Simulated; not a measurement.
Computed results, one entry a study. Some values are withheld and marked by numbers in brackets.

### Lattice dynamics of LuTlSeO (built on the sites of a database entry of LuTlSe2)

Symmetry: R3m, No. 160, trigonal system. Conventional cell: a = 3.645 Å, b = 3.645 Å, c = 22.783 Å, α = 90.00°, β = 90.00°, γ = 120.00°. Nearest to Lu lie 3 O at 2.20 Å and 3 Se at 2.86 Å. Tl has 3 Se at 2.91 Å nearest. Nearest to O lie 3 Lu at 2.20 Å. Nearest to Se lie 3 Lu at 2.86 Å and 3 Tl at 2.91 Å. Farther neighbours and most contacts between anions are not listed.

* method: DFT PBEsol, scalar-relativistic, plane waves, PAW
* program: unnamed code
* settings of one run: cutoff 420 eV, 9×9×9 k-mesh, fixed occupations
* cost: 4 runs, 17 min in all on 8 threads of Arm Neoverse V2, shared host (the runs of this entry)
* notes: The structure was built from a prototype and need not be the compound’s stable phase. The program’s warnings: field response mesh resolution. With the field response the log warns that the k mesh is coarse for the force constants too, so the frequencies may not be converged. Spin-orbit coupling is left out, which can matter for the heavy elements here. The starting cell was built on a prototype and not taken from a measurement, so the phase need not exist. Averaged over orientations, the strongest Raman line at 532 nm and 300 K is at 97 cm⁻¹, among the modes without the field; their longitudinal partners can be Raman active too. The tensors are the static, non-resonant ones, while 532 nm light (2.33 eV) lies above the computed gap. These are harmonic frequencies at zero temperature: anharmonic shifts, linewidths and thermal expansion are left out.
* space group after relaxation (within 0.01 Å): R3m
* volume per atom: 21.8 Å³
* gap on the k-mesh: 0.557 eV
* highest optical mode at the zone centre (no LO-TO term): [1]
* top of the zone-centre spectrum with the field: 424 cm⁻¹
* lowest optical zone-centre mode: 49.0 cm⁻¹
* mean high-frequency dielectric constant: 8.09
* mean static dielectric constant: 17.7
* largest Born charge (third of the trace): 4.14 e
* imaginary modes at Γ (the only wavevector solved): none

Q: Give the missing entries.

[1] highest optical mode at the zone centre (no LO-TO term) (LuTlSeO (built on the sites of a database entry of LuTlSe2)): 358 cm⁻¹. Without the field, the optical modes at Γ span 49 to 358 cm⁻¹.

[Hosts, paths, dates, database ids (printed as entryN), source tags and the programs' standing remarks are cut or masked in the printed files.]
